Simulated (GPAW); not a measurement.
# N K ELNES/XANES of wurtzite (AlN)₁₋ₓ(InN)ₓ at x = 0.75 from DFT

What does the N K edge look like in wurtzite (AlN)₁₋ₓ(InN)ₓ at x = 0.75?

Method: X-ray absorption from dipole matrix elements to empty bands, plane-wave PAW LDA, in GPAW 26.7.0.

Report form: the programs' logs are mostly left out.

## Step 1: Starting point

The cell holds 16 atoms: 6 In, 8 N and 2 Al. Cell: a = 6.873 Å, b = 5.953 Å, c = 5.523 Å, α = 90.0°, β = 90.0°, γ = 90.0°. 16-atom wurtzite cell, 6 of 8 Al sites taken by In at random, lattice constants typed for the ends and interpolated (Vegard).

Coordinates:

```cif
data_structure
_symmetry_space_group_name_H-M 'P 1'
_symmetry_Int_Tables_number 1
_cell_length_a 6.8735
_cell_length_b 5.9526
_cell_length_c 5.5228
_cell_angle_alpha 90.000
_cell_angle_beta 90.000
_cell_angle_gamma 90.000
_cell_volume 225.97
loop_
_atom_site_label
_atom_site_type_symbol
_atom_site_fract_x
_atom_site_fract_y
_atom_site_fract_z
_atom_site_occupancy
In1 In 0.99567 0.00039 0.99970 1
N2 N 0.99837 0.33598 0.11894 1
Al3 Al 0.99965 0.33544 0.49784 1
N4 N 0.99613 0.99826 0.62229 1
In5 In 0.24957 0.49582 0.00144 1
N6 N 0.25013 0.83758 0.12300 1
In7 In 0.25121 0.83641 0.49835 1
N8 N 0.24796 0.50138 0.62250 1
In9 In 0.49700 0.00113 0.99629 1
N10 N 0.50074 0.33070 0.12235 1
In11 In 0.50190 0.33367 0.49861 1
N12 N 0.50302 0.99581 0.62323 1
Al13 Al 0.74780 0.49680 0.00205 1
N14 N 0.75103 0.83561 0.11741 1
In15 In 0.75036 0.83432 0.50081 1
N16 N 0.75187 0.49994 0.62093 1
```

## Step 2: Relaxation

Bond lengths around the absorber set the edge shape, so the atoms are relaxed before any spectrum.

The input, relax.py:

```python
import numpy as np
from ase import Atoms
from ase.parallel import parprint, paropen
from gpaw import GPAW, PW, FermiDirac, Mixer, MixerDif, setup_paths
from ase.optimize import BFGS

atoms = Atoms('InNAlNInNInNInNInNAlNInN',
    cell=[[6.8735, 0, 0],
     [0, 5.952626, 0],
     [0, 0, 5.52275]],
    scaled_positions=[[0.995665, 0.000389, 0.999699],
     [0.998371, 0.33598, 0.118942],
     [0.999648, 0.335441, 0.497841],
     [0.996134, 0.998255, 0.622288],
     [0.249567, 0.495821, 0.001441],
     [0.250135, 0.837578, 0.123002],
     [0.251206, 0.836409, 0.498353],
     [0.247957, 0.501383, 0.622495],
     [0.496999, 0.001127, 0.996293],
     [0.500743, 0.330696, 0.122353],
     [0.501901, 0.333674, 0.498608],
     [0.503022, 0.995814, 0.623234],
     [0.747803, 0.496796, 0.002051],
     [0.751026, 0.835606, 0.117413],
     [0.750357, 0.834325, 0.500812],
     [0.751873, 0.499944, 0.62093]],
    pbc=True)
atoms.calc = GPAW(legacy_gpaw=True, mode=PW(500, force_complex_dtype=True), xc='LDA', setups={},
    kpts={'size': (3, 3, 3), 'gamma': True}, occupations=FermiDirac(0.08),
    charge=0, mixer=Mixer(0.1, 5, 50), maxiter=150,
    convergence={'density': 0.0001, 'eigenstates': 1e-6}, txt='relax.txt')
steps = []
opt = BFGS(atoms, logfile='-')
opt.attach(lambda: steps.append([atoms.get_potential_energy(), float(np.linalg.norm(atoms.get_forces(), axis=1).max())]))
done = opt.run(fmax=0.05, steps=30)
out = dict(done=bool(done), steps=steps, frac=atoms.get_scaled_positions().tolist())
import json
with paropen('out.json', 'w') as f:
    json.dump(out, f)
```

Launch:

```sh
$ OMP_NUM_THREADS=1 mpirun -n 4 gpaw python relax.py
```

Run time: 5.6 min. Hardware: 4 MPI ranks of Arm Neoverse V1, shared host; peak memory 0.34 GiB.

In 12 steps the energy fell by 2086 meV (energies extrapolated to zero smearing) and the largest force to 0.049 eV/Å. Atom 2 (N; the text counts from 1, the script from 0) is among those that moved most, by 0.25 Å.

## Step 3: Ground state of the crystal

The ground state comes first: it tells whether the system has a gap, which decides how the excited electron is treated.

The input, scf.py:

```python
import numpy as np
from ase import Atoms
from ase.parallel import parprint, paropen
from gpaw import GPAW, PW, FermiDirac, Mixer, MixerDif, setup_paths
from gpaw.test import gen
setup_paths.insert(0, '.')
gen('N', name='nch1s', xcname='LDA', corehole=(1, 0, 0), write_xml=True)
from gpaw.mpi import world
world.barrier()

atoms = Atoms('InNAlNInNInNInNInNAlNInN',
    cell=[[6.8735, 0, 0],
     [0, 5.952626, 0],
     [0, 0, 5.52275]],
    scaled_positions=[[0.9911819, 0.0121848, 0.9994697],
     [0.9749285, 0.3481417, 0.1509815],
     [0.9933664, 0.3370591, 0.5005413],
     [0.9961487, 0.0336155, 0.6089845],
     [0.2419932, 0.4956537, 0.0015376],
     [0.2464296, 0.8394242, 0.1128615],
     [0.2417179, 0.8349289, 0.5011395],
     [0.2277493, 0.4840371, 0.6067343],
     [0.5073352, 0.9987194, 0.0011042],
     [0.5215434, 0.3495631, 0.106653],
     [0.5072423, 0.3382432, 0.5014578],
     [0.5025361, 0.9945408, 0.6128598],
     [0.7559064, 0.4966589, 0.000458],
     [0.7528413, 0.8000911, 0.1090771],
     [0.7578432, 0.8215481, 0.4994416],
     [0.7742788, 0.4855356, 0.6509771]],
    pbc=True)
atoms.calc = calc = GPAW(legacy_gpaw=True, mode=PW(500, force_complex_dtype=True), xc='LDA', setups={3: 'nch1s'},
    kpts={'size': (4, 4, 5), 'gamma': True}, occupations=FermiDirac(0.05),
    charge=0, mixer=Mixer(0.1, 5, 50), maxiter=150,
    convergence={'density': 0.0001, 'eigenstates': 1e-6}, txt='scf.txt')
energy = atoms.get_potential_energy() + calc.get_reference_energy()
ef = calc.get_fermi_level()
out = dict(energy=energy, fermi=ef, forces=atoms.get_forces().tolist())
parprint(f'all-electron energy {energy:.4f} eV, Fermi level {ef:.4f} eV')
ev = np.array([[calc.get_eigenvalues(k, s) for k in range(len(calc.get_ibz_k_points()))] for s in range(calc.get_number_of_spins())])
out['homo'], out['lumo'], out['counts'] = ev[ev < ef].max(), ev[ev > ef].min(), sorted(set((ev < ef).sum((0, 2)).tolist()))
out['filled'] = (ev[:, 0] < ef).sum(1).tolist()
import json
with paropen('out.json', 'w') as f:
    json.dump(out, f)
```

Launch:

```sh
$ OMP_NUM_THREADS=1 mpirun -n 4 gpaw python scf.py
```

Run time: 2.5 min. Hardware: 4 MPI ranks; peak memory 0.41 GiB; 9.8 min of CPU time.

The mesh shows a gap of 0.42 eV. The excited electron is kept all the same, so that all members of the series, with or without a gap, are treated alike.

## Step 4: Reference energy of the cell

The photon energy needs a difference of total energies, so the cell and mesh of the coming hole run are first run without a hole.

scf.py, as its differences from that of step 3:

```diff
@@ -32,3 +32,3 @@
 atoms.calc = calc = GPAW(legacy_gpaw=True, mode=PW(500, force_complex_dtype=True), xc='LDA', setups={3: 'nch1s'},
-    kpts={'size': (4, 4, 5), 'gamma': True}, occupations=FermiDirac(0.05),
+    kpts={'size': (3, 3, 3), 'gamma': True}, occupations=FermiDirac(0.02),
     charge=0, mixer=Mixer(0.1, 5, 50), maxiter=150,
```

Wall time 57 s (4 MPI ranks); peak memory 0.32 GiB.

Reference energy: -984033.051 eV with the cores included.

## Step 5: Spectrum with XCH, N atom 4

The holes are 5.5 Å apart. In GPAW the data set carries the hole's charge, so charge=0 means a charged cell and charge=-1 a neutral one. The excited electron is kept in the cell, where it fills the lowest empty states and screens the hole. After the field has converged, empty bands are computed with the density fixed and the dipole matrix elements are summed.

The absorber has 1 Al at 1.90 Å, 1 In at 2.15 Å and 2 In at 2.15 Å (distorted tetrahedral).

The input, xas.py:

```python
import numpy as np
from ase import Atoms
from ase.parallel import parprint, paropen
from gpaw import GPAW, PW, FermiDirac, Mixer, MixerDif, setup_paths
from gpaw.test import gen
setup_paths.insert(0, '.')
gen('N', name='fch1s', xcname='LDA', corehole=(1, 0, 1), write_xml=True)
from gpaw.mpi import world
world.barrier()

atoms = Atoms('InNAlNInNInNInNInNAlNInN',
    cell=[[6.8735, 0, 0],
     [0, 5.952626, 0],
     [0, 0, 5.52275]],
    scaled_positions=[[0.9911819, 0.0121848, 0.9994697],
     [0.9749285, 0.3481417, 0.1509815],
     [0.9933664, 0.3370591, 0.5005413],
     [0.9961487, 0.0336155, 0.6089845],
     [0.2419932, 0.4956537, 0.0015376],
     [0.2464296, 0.8394242, 0.1128615],
     [0.2417179, 0.8349289, 0.5011395],
     [0.2277493, 0.4840371, 0.6067343],
     [0.5073352, 0.9987194, 0.0011042],
     [0.5215434, 0.3495631, 0.106653],
     [0.5072423, 0.3382432, 0.5014578],
     [0.5025361, 0.9945408, 0.6128598],
     [0.7559064, 0.4966589, 0.000458],
     [0.7528413, 0.8000911, 0.1090771],
     [0.7578432, 0.8215481, 0.4994416],
     [0.7742788, 0.4855356, 0.6509771]],
    pbc=True)
atoms.calc = calc = GPAW(legacy_gpaw=True, mode=PW(500, force_complex_dtype=True), xc='LDA', setups={3: 'fch1s'},
    kpts={'size': (3, 3, 3), 'gamma': True}, occupations=FermiDirac(0.04),
    charge=-1, mixer=Mixer(0.1, 5, 50), maxiter=150,
    convergence={'density': 0.0001, 'eigenstates': 1e-6}, txt='scf.txt')
energy = atoms.get_potential_energy() + calc.get_reference_energy()
ef = calc.get_fermi_level()
out = dict(energy=energy, fermi=ef, forces=atoms.get_forces().tolist())
parprint(f'all-electron energy {energy:.4f} eV, Fermi level {ef:.4f} eV')
ev = np.array([[calc.get_eigenvalues(k, s) for k in range(len(calc.get_ibz_k_points()))] for s in range(calc.get_number_of_spins())])
out['homo'], out['lumo'], out['counts'] = ev[ev < ef].max(), ev[ev > ef].min(), sorted(set((ev < ef).sum((0, 2)).tolist()))
out['filled'] = (ev[:, 0] < ef).sum(1).tolist()

from ase.units import Ha
from gpaw.xas import dipole_matrix_elements
nb = int(calc.get_number_of_electrons() / 2) + 117
top, nb = nb, nb + 8 + nb // 12
nscf = calc.fixed_density(kpts={'size': (4, 4, 4), 'gamma': True}, nbands=nb,
    convergence={'bands': top, 'eigenstates': 5e-3}, maxiter=60, txt='nscf.txt')
cell = atoms.cell.array
ops = [cell.T @ U.T @ np.linalg.inv(cell.T) for U in nscf.wfs.kd.symmetry.op_scc]
filled = [62]  # bands filled in the ground state, by spin
E = np.arange(-6, 30, 0.1)
fwhm = np.interp(E, [4, 25], [0.9, 3.5])
Y, X, zero, highest = 0, 0, 1e9, 1e9
for spin in range(nscf.get_number_of_spins()):
    wfs = nscf.wfs
    mine = wfs.bd.get_slice()  # this rank's bands
    A = dipole_matrix_elements(wfs.setups[3])
    eps = np.zeros((wfs.kd.nibzkpts, nb))
    d = np.zeros((3, A.shape[1], wfs.kd.nibzkpts, nb), complex)
    for kpt in wfs.kpt_u:
        if kpt.s == spin and 3 in kpt.P_ani:
            eps[kpt.k, mine] = kpt.eps_n * Ha
            d[:, :, kpt.k, mine] = (kpt.weight * wfs.nspins / 2) ** 0.5 * np.inner(A, kpt.P_ani[3])
    world.sum(eps)
    world.sum(d)
    T = np.einsum('amkn,bmkn->abkn', d, d.conj()).real
    T = sum(np.einsum('ai,ijkn,bj->abkn', R, T, R) for R in ops) / len(ops)
    empty = np.ones_like(eps, bool) & (np.arange(nb) >= filled[spin])
    zero, highest = min(zero, eps[empty].min()), min(highest, eps[:, top - 1].min())
    lines = [(eps, T, empty)] if spin == 0 else lines + [(eps, T, empty)]
for eps, T, empty in lines:
    f = np.einsum('aakn->akn', T).reshape(3, -1)
    x = eps.ravel() - zero
    w = np.interp(x, E, fwhm) / 2.35482
    g = np.exp(-0.5 * ((E[:, None] - x) / w) ** 2) / (w * (2 * np.pi) ** 0.5)
    Y = Y + (f * empty.ravel()) @ g.T
    X = X + (f * ~empty.ravel()) @ g.T
out.update(E=E.round(2).tolist(), xas=Y.tolist(), xes=X.tolist(), zero=zero, valid=highest - zero, nk=len(eps), nb=nb)
for i in range(0, len(E), 10):
    parprint(f'{E[i]:7.2f}', *(f'{v:10.3e}' for v in Y[:, i]))
import json
with paropen('out.json', 'w') as f:
    json.dump(out, f)
```

Launch:

```sh
$ OMP_NUM_THREADS=1 mpirun -n 4 gpaw python xas.py
```

Run time: 4 min. Hardware: 4 MPI ranks; peak memory 0.62 GiB.

The N K spectrum, N atom 4, excited-electron core hole (neutral cell) (energy from the bottom of the conduction band, which holds the excited electron; intensity scaled to a mean of 1 over the first 20 eV):

```
E (eV)  isotropic  ε ∥ x  ε ∥ y  ε ∥ z
  -2.0       0.00   0.00   0.00   0.00
  -1.4       0.00   0.00   0.00   0.00
  -0.8       0.00   0.00   0.00   0.00
  -0.2       0.00   0.00   0.00   0.00
   0.4       0.02   0.03   0.02   0.00
   1.0       0.10   0.11   0.14   0.05
   1.6       0.28   0.29   0.36   0.17
   2.2       0.63   0.64   0.78   0.48
   2.8       1.32   1.07   1.36   1.53
   3.4       1.73   1.67   1.46   2.07
   4.0       1.86   2.22   1.04   2.32
   4.6       2.02   2.57   0.90   2.58
   5.2       2.11   2.95   1.12   2.26
   5.8       2.07   2.64   1.45   2.12
   6.4       1.76   1.59   1.77   1.93
   7.0       1.62   1.16   2.03   1.66
   7.6       1.65   1.15   2.24   1.57
   8.2       1.65   1.15   2.29   1.50
   8.8       1.47   1.19   1.99   1.24
   9.4       1.25   1.28   1.51   0.94
  10.0       1.06   1.25   1.25   0.69
  10.6       0.94   1.08   1.18   0.55
  11.2       0.84   0.92   1.06   0.53
  11.8       0.75   0.81   0.84   0.59
  12.4       0.68   0.70   0.64   0.70
  13.0       0.61   0.59   0.49   0.76
  13.6       0.53   0.48   0.39   0.73
  14.2       0.47   0.40   0.36   0.66
  14.8       0.45   0.37   0.39   0.60
  15.4       0.47   0.38   0.45   0.58
  16.0       0.51   0.42   0.53   0.60
  16.6       0.57   0.47   0.60   0.65
  17.2       0.64   0.53   0.67   0.72
  17.8       0.69   0.60   0.73   0.75
  18.4       0.74   0.67   0.81   0.73
  19.0       0.78   0.73   0.92   0.68
  19.6       0.82   0.78   1.06   0.63
  20.2       0.88   0.83   1.18   0.61
  20.8       0.94   0.90   1.27   0.64
  21.4       1.00   0.96   1.31   0.72
  22.0       1.04   0.99   1.31   0.83
  22.6       1.07   1.00   1.26   0.95
  23.2       1.07   0.97   1.19   1.04
  23.8       1.05   0.94   1.11   1.09
  24.4       1.01   0.90   1.04   1.09
  25.0       0.97   0.87   1.00   1.04
  25.6       0.93   0.84   0.98   0.96
  26.2       0.89   0.82   0.97   0.88
  26.8       0.86   0.79   0.96   0.81
  27.4       0.82   0.76   0.93   0.77
  28.0       0.78   0.73   0.88   0.74
  28.6       0.75   0.70   0.82   0.72
```

Main maxima below 24 eV (height): 5.5 eV (2.14), 7.9 eV (1.67) and 22.9 eV (1.07). A K edge sees empty p states on the absorber.

The total-energy difference is 401.39 eV. One term is added: -7.76 eV, since the hole is spin-paired here and a spin-polarised one costs that much less in the free atom (computed apart). The photon energy is then 393.63 eV. The functional leaves an error in such absolute values: in the free atom LDA prices this hole 3.5 eV below PBE (computed apart), and PBE is itself good to a few eV.

## Step 6: Reference energy of the cell

The absorbing element, whose data set is made anew, changes for the next run, so it gets a reference energy of its own.

scf.py, as its differences from that of step 4:

```diff
@@ -6,3 +6,3 @@
 setup_paths.insert(0, '.')
-gen('N', name='nch1s', xcname='LDA', corehole=(1, 0, 0), write_xml=True)
+gen('Al', name='nch1s', xcname='LDA', corehole=(1, 0, 0), write_xml=True)
 from gpaw.mpi import world
@@ -31,3 +31,3 @@
     pbc=True)
-atoms.calc = calc = GPAW(legacy_gpaw=True, mode=PW(500, force_complex_dtype=True), xc='LDA', setups={3: 'nch1s'},
+atoms.calc = calc = GPAW(legacy_gpaw=True, mode=PW(500, force_complex_dtype=True), xc='LDA', setups={2: 'nch1s'},
     kpts={'size': (3, 3, 3), 'gamma': True}, occupations=FermiDirac(0.02),
```

Launch:

```sh
$ OMP_NUM_THREADS=1 mpirun -n 4 gpaw python scf.py
```

Run time: 57 s. Hardware: 4 MPI ranks; peak memory 0.32 GiB; 3.8 min of CPU time.

Reference energy: -984033.051 eV with the cores included.

## Step 7: Spectrum with XCH, Al atom 3

The holes are 5.5 Å apart. The excited electron is kept in the cell, where it fills the lowest empty states and screens the hole. After the field has converged, empty bands are computed with the density fixed and the dipole matrix elements are summed.

The absorber has 1 N at 1.90 Å, 1 N at 1.92 Å and 2 N at 1.93 Å (tetrahedral).

xas.py, as its differences from that of step 5:

```diff
@@ -6,3 +6,3 @@
 setup_paths.insert(0, '.')
-gen('N', name='fch1s', xcname='LDA', corehole=(1, 0, 1), write_xml=True)
+gen('Al', name='fch1s', xcname='LDA', corehole=(1, 0, 1), write_xml=True)
 from gpaw.mpi import world
@@ -31,3 +31,3 @@
     pbc=True)
-atoms.calc = calc = GPAW(legacy_gpaw=True, mode=PW(500, force_complex_dtype=True), xc='LDA', setups={3: 'fch1s'},
+atoms.calc = calc = GPAW(legacy_gpaw=True, mode=PW(500, force_complex_dtype=True), xc='LDA', setups={2: 'fch1s'},
     kpts={'size': (3, 3, 3), 'gamma': True}, occupations=FermiDirac(0.04),
@@ -58,3 +58,3 @@
     mine = wfs.bd.get_slice()  # this rank's bands
-    A = dipole_matrix_elements(wfs.setups[3])
+    A = dipole_matrix_elements(wfs.setups[2])
     eps = np.zeros((wfs.kd.nibzkpts, nb))
@@ -62,5 +62,5 @@
     for kpt in wfs.kpt_u:
-        if kpt.s == spin and 3 in kpt.P_ani:
+        if kpt.s == spin and 2 in kpt.P_ani:
             eps[kpt.k, mine] = kpt.eps_n * Ha
-            d[:, :, kpt.k, mine] = (kpt.weight * wfs.nspins / 2) ** 0.5 * np.inner(A, kpt.P_ani[3])
+            d[:, :, kpt.k, mine] = (kpt.weight * wfs.nspins / 2) ** 0.5 * np.inner(A, kpt.P_ani[2])
     world.sum(eps)
```

Launch:

```sh
$ OMP_NUM_THREADS=1 mpirun -n 4 gpaw python xas.py
```

Elapsed: 4.1 min, on 4 MPI ranks; peak memory 0.63 GiB; 16 min of CPU time.

The Al K spectrum, Al atom 3, excited-electron core hole (neutral cell) (energy from the bottom of the conduction band, which holds the excited electron; intensity scaled to a mean of 1 over the first 20 eV):

```
E (eV)  isotropic  ε ∥ x  ε ∥ y  ε ∥ z
  -2.0       0.00   0.00   0.00   0.00
  -1.0       0.00   0.00   0.00   0.00
   0.0       0.00   0.00   0.00   0.00
   1.0       0.01   0.00   0.01   0.01
   2.0       0.07   0.07   0.08   0.07
   3.0       0.59   0.56   0.68   0.53
   4.0       0.88   0.91   0.91   0.81
   5.0       0.92   1.18   0.84   0.73
   6.0       1.16   0.92   0.94   1.62
   7.0       1.74   1.65   1.45   2.11
   8.0       2.22   2.57   2.49   1.60
   9.0       1.70   1.79   2.06   1.24
  10.0       1.10   1.04   1.04   1.24
  11.0       0.97   0.82   0.70   1.39
  12.0       0.73   0.62   0.58   1.00
  13.0       0.59   0.50   0.57   0.71
  14.0       0.63   0.62   0.60   0.66
  15.0       0.88   0.93   0.87   0.84
  16.0       1.26   1.29   1.27   1.23
  17.0       1.47   1.53   1.49   1.39
  18.0       1.36   1.41   1.47   1.22
  19.0       1.16   1.13   1.30   1.05
  20.0       1.00   0.95   1.09   0.96
  21.0       0.88   0.85   0.94   0.86
  22.0       0.77   0.74   0.81   0.76
  23.0       0.67   0.63   0.70   0.69
  24.0       0.60   0.57   0.60   0.63
  25.0       0.55   0.55   0.53   0.57
  26.0       0.51   0.53   0.48   0.51
  27.0       0.48   0.51   0.45   0.47
  28.0       0.45   0.48   0.43   0.42
```

Main maxima below 24 eV (height): 8.0 eV (2.22) and 17.1 eV (1.47). 

The total-energy difference is 1564.55 eV. One term is added: -13.88 eV, since the hole is spin-paired here and a spin-polarised one costs that much less in the free atom (computed apart). The photon energy is then 1550.67 eV. The tabulated edge of the element is 1559 eV. The functional leaves an error in such absolute values: in the free atom LDA prices this hole 7.2 eV below PBE (computed apart), and PBE is itself good to a few eV.

## Step 8: Results

| Property | Result |
| --- | --- |
| absorber and edge | N K, atom 4 of the ground-state input (counted from 1) |
| surroundings | 1 Al at 1.90 Å, 1 In at 2.15 Å and 2 In at 2.15 Å (distorted tetrahedral) |
| highest intensity below 16 eV | 5.5 eV above the zero, height 2.14 |
| photon energy of the zero, with the added terms | 393.6 eV (raw 401.4 eV; LDA puts this hole about 4 eV below PBE, itself good to a few eV) |

In words: The N K edge of atom 4, with 1 Al at 1.90 Å, 1 In at 2.15 Å and 2 In at 2.15 Å (distorted tetrahedral), has its highest intensity of the first 16 eV at 5.5 eV above the zero, near 399 eV in photon energy (LDA puts this hole about 4 eV below PBE, itself good to a few eV), 2.1 times the mean level of the first 20 eV (Gaussian full width 0.9 eV up to 4 eV, rising linearly to 3.5 eV at 25 eV). At the N K edge of atom 4 polarisation matters most near 5.2 eV, where the curves differ by 1.8 on this scale. The holes are only 5.5 Å apart, so the shape is probably not converged with cell size; no larger cell was run here. The mesh is coarse (0.28 Å⁻¹ between points), so small maxima may be mesh ripples.

[Logs are printed without paths, hosts, clocks, repeated set-up lines and the standing remarks that a program may print on its own settings, such as how far it seeks lower states.]

[Hosts, paths, dates, database ids (printed as entryN), source tags and the programs' standing remarks are cut or masked in the printed files.]

[Lists of maxima count a maximum above −3 eV only where it reaches 4 % of the highest in the window and stands out from its surroundings by 2 % of it (1.5 % where it reaches 55 %); shoulders and weaker maxima are passed over, and of the rest the first, up to two pre-edge ones and the few strongest are named.]
